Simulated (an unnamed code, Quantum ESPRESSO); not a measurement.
## LiY: heat capacity C_V against temperature, fitted and tested on a withheld row

The structure was built from a prototype and need not be the compound's stable phase.

System: LiY, 1 Y and 1 Li in the cell, space group Pm-3m. Cell as run: a = 3.716, b = 3.716, c = 3.716 Å, angles 90.0, 90.0, 90.0°, 2 atoms.

Method: DFT PBE, scalar-relativistic, plane waves, PseudoDojo norm-conserving pseudopotentials (Quantum ESPRESSO 7.5). Settings shared by all rows: cutoff 74 Ry, 10×10×10 k-mesh, Marzari-Vanderbilt occupations, smearing width 0.02 Ry, 2×2×2 q-mesh, acoustic sum rule “crystal”, DOS mesh 12×12×12. λ is 0.39 by Gaussian broadening on the dense mesh and 0.39 by the unnamed code's sums without a broadening; neither is converged in the meshes. These are harmonic frequencies at zero temperature: anharmonic shifts and linewidths and thermal expansion are left out. The q mesh stands for a supercell only 7.4 Å across, so branches between the solved wavevectors are rough. The cutoff lies under the value recommended for these files.

Harmonic thermodynamic functions per atom, summed over the density of states scaled to three modes an atom; melting is ignored.

Results; the value marked ? is withheld:

| temperature (K) | heat capacity C_V (J/mol-atom/K) |
| --- | --- |
| 0 | 0.00 |
| 50 | 8.28 |
| 100 | 14.41 |
| 200 | 20.75 |
| 300 | 22.86 |
| 400 | ? |
| 500 | 24.15 |
| 600 | 24.39 |
| 700 | 24.53 |
| 800 | 24.63 |
| 900 | 24.69 |
| 1000 | 24.74 |

Q: What heat capacity C_V should the row at temperature = 400 K hold? Fit a suitable law to the other rows.

**Law.** At high temperature the harmonic heat capacity approaches 3R as C_V = 3R (1 − Θ²/20T² + b/T⁴), a parabola in 1/T², with Θ the second-moment Debye temperature. Only rows above 0.85 × 3R are used. In symbols, C_V = c0 + c1 w + c2 w², w = 10⁴/T², with heat capacity C_V in J/mol-atom/K.

**Fit.** Least squares on 7 rows gives c0 = 24.9413, c1 = -20.3311 and c2 = 14.3935.

| temperature (K) | w | computed | fit | computed − fit |
| --- | --- | --- | --- | --- |
| 300 | 0.11111 | 22.86 | 22.860 | 0.000 |
| 500 | 0.04 | 24.15 | 24.151 | -0.001 |
| 600 | 0.027778 | 24.39 | 24.388 | 0.002 |
| 700 | 0.020408 | 24.53 | 24.532 | -0.002 |
| 800 | 0.015625 | 24.63 | 24.627 | 0.003 |
| 900 | 0.012346 | 24.69 | 24.692 | -0.002 |
| 1000 | 0.01 | 24.74 | 24.739 | 0.001 |

The intercept, 24.94, stands against 3R = 24.94 J/(mol K). From the linear term, Θ = √(−20 × 10⁴ c1 / c0) = 404 K.

**Prediction.** At temperature = 400 K, w = 0.0625, so the law predicts 23.727 J/mol-atom/K. The computed value is 23.72 J/mol-atom/K, within one unit of its last digit of the prediction. The row lies between fitted rows, so this is an interpolation. The miss is of the size of the rounding of the printed values.

Measured cost of this study's runs, whether or not they are used above (PBE, LiY, 2 atoms, k-mesh 10×10×10, cutoff 74 Ry, q-mesh 2×2×2), on shared hosts:

| program | run | hardware | wall time |
| --- | --- | --- | --- |
| Quantum ESPRESSO's ph.x | phonons by linear response | 4 MPI ranks of Arm Neoverse V2 | 11 min |
| Quantum ESPRESSO's matdyn.x | phonon density of states, Eliashberg function | 1 thread of Arm Neoverse V2 | 6.8 s |

Each time is that of one step. Some steps read the files of earlier runs, which need not all be listed here.

[Hosts, paths, dates, database ids (printed as entryN), source tags and the programs' standing remarks are cut or masked in the printed files.]
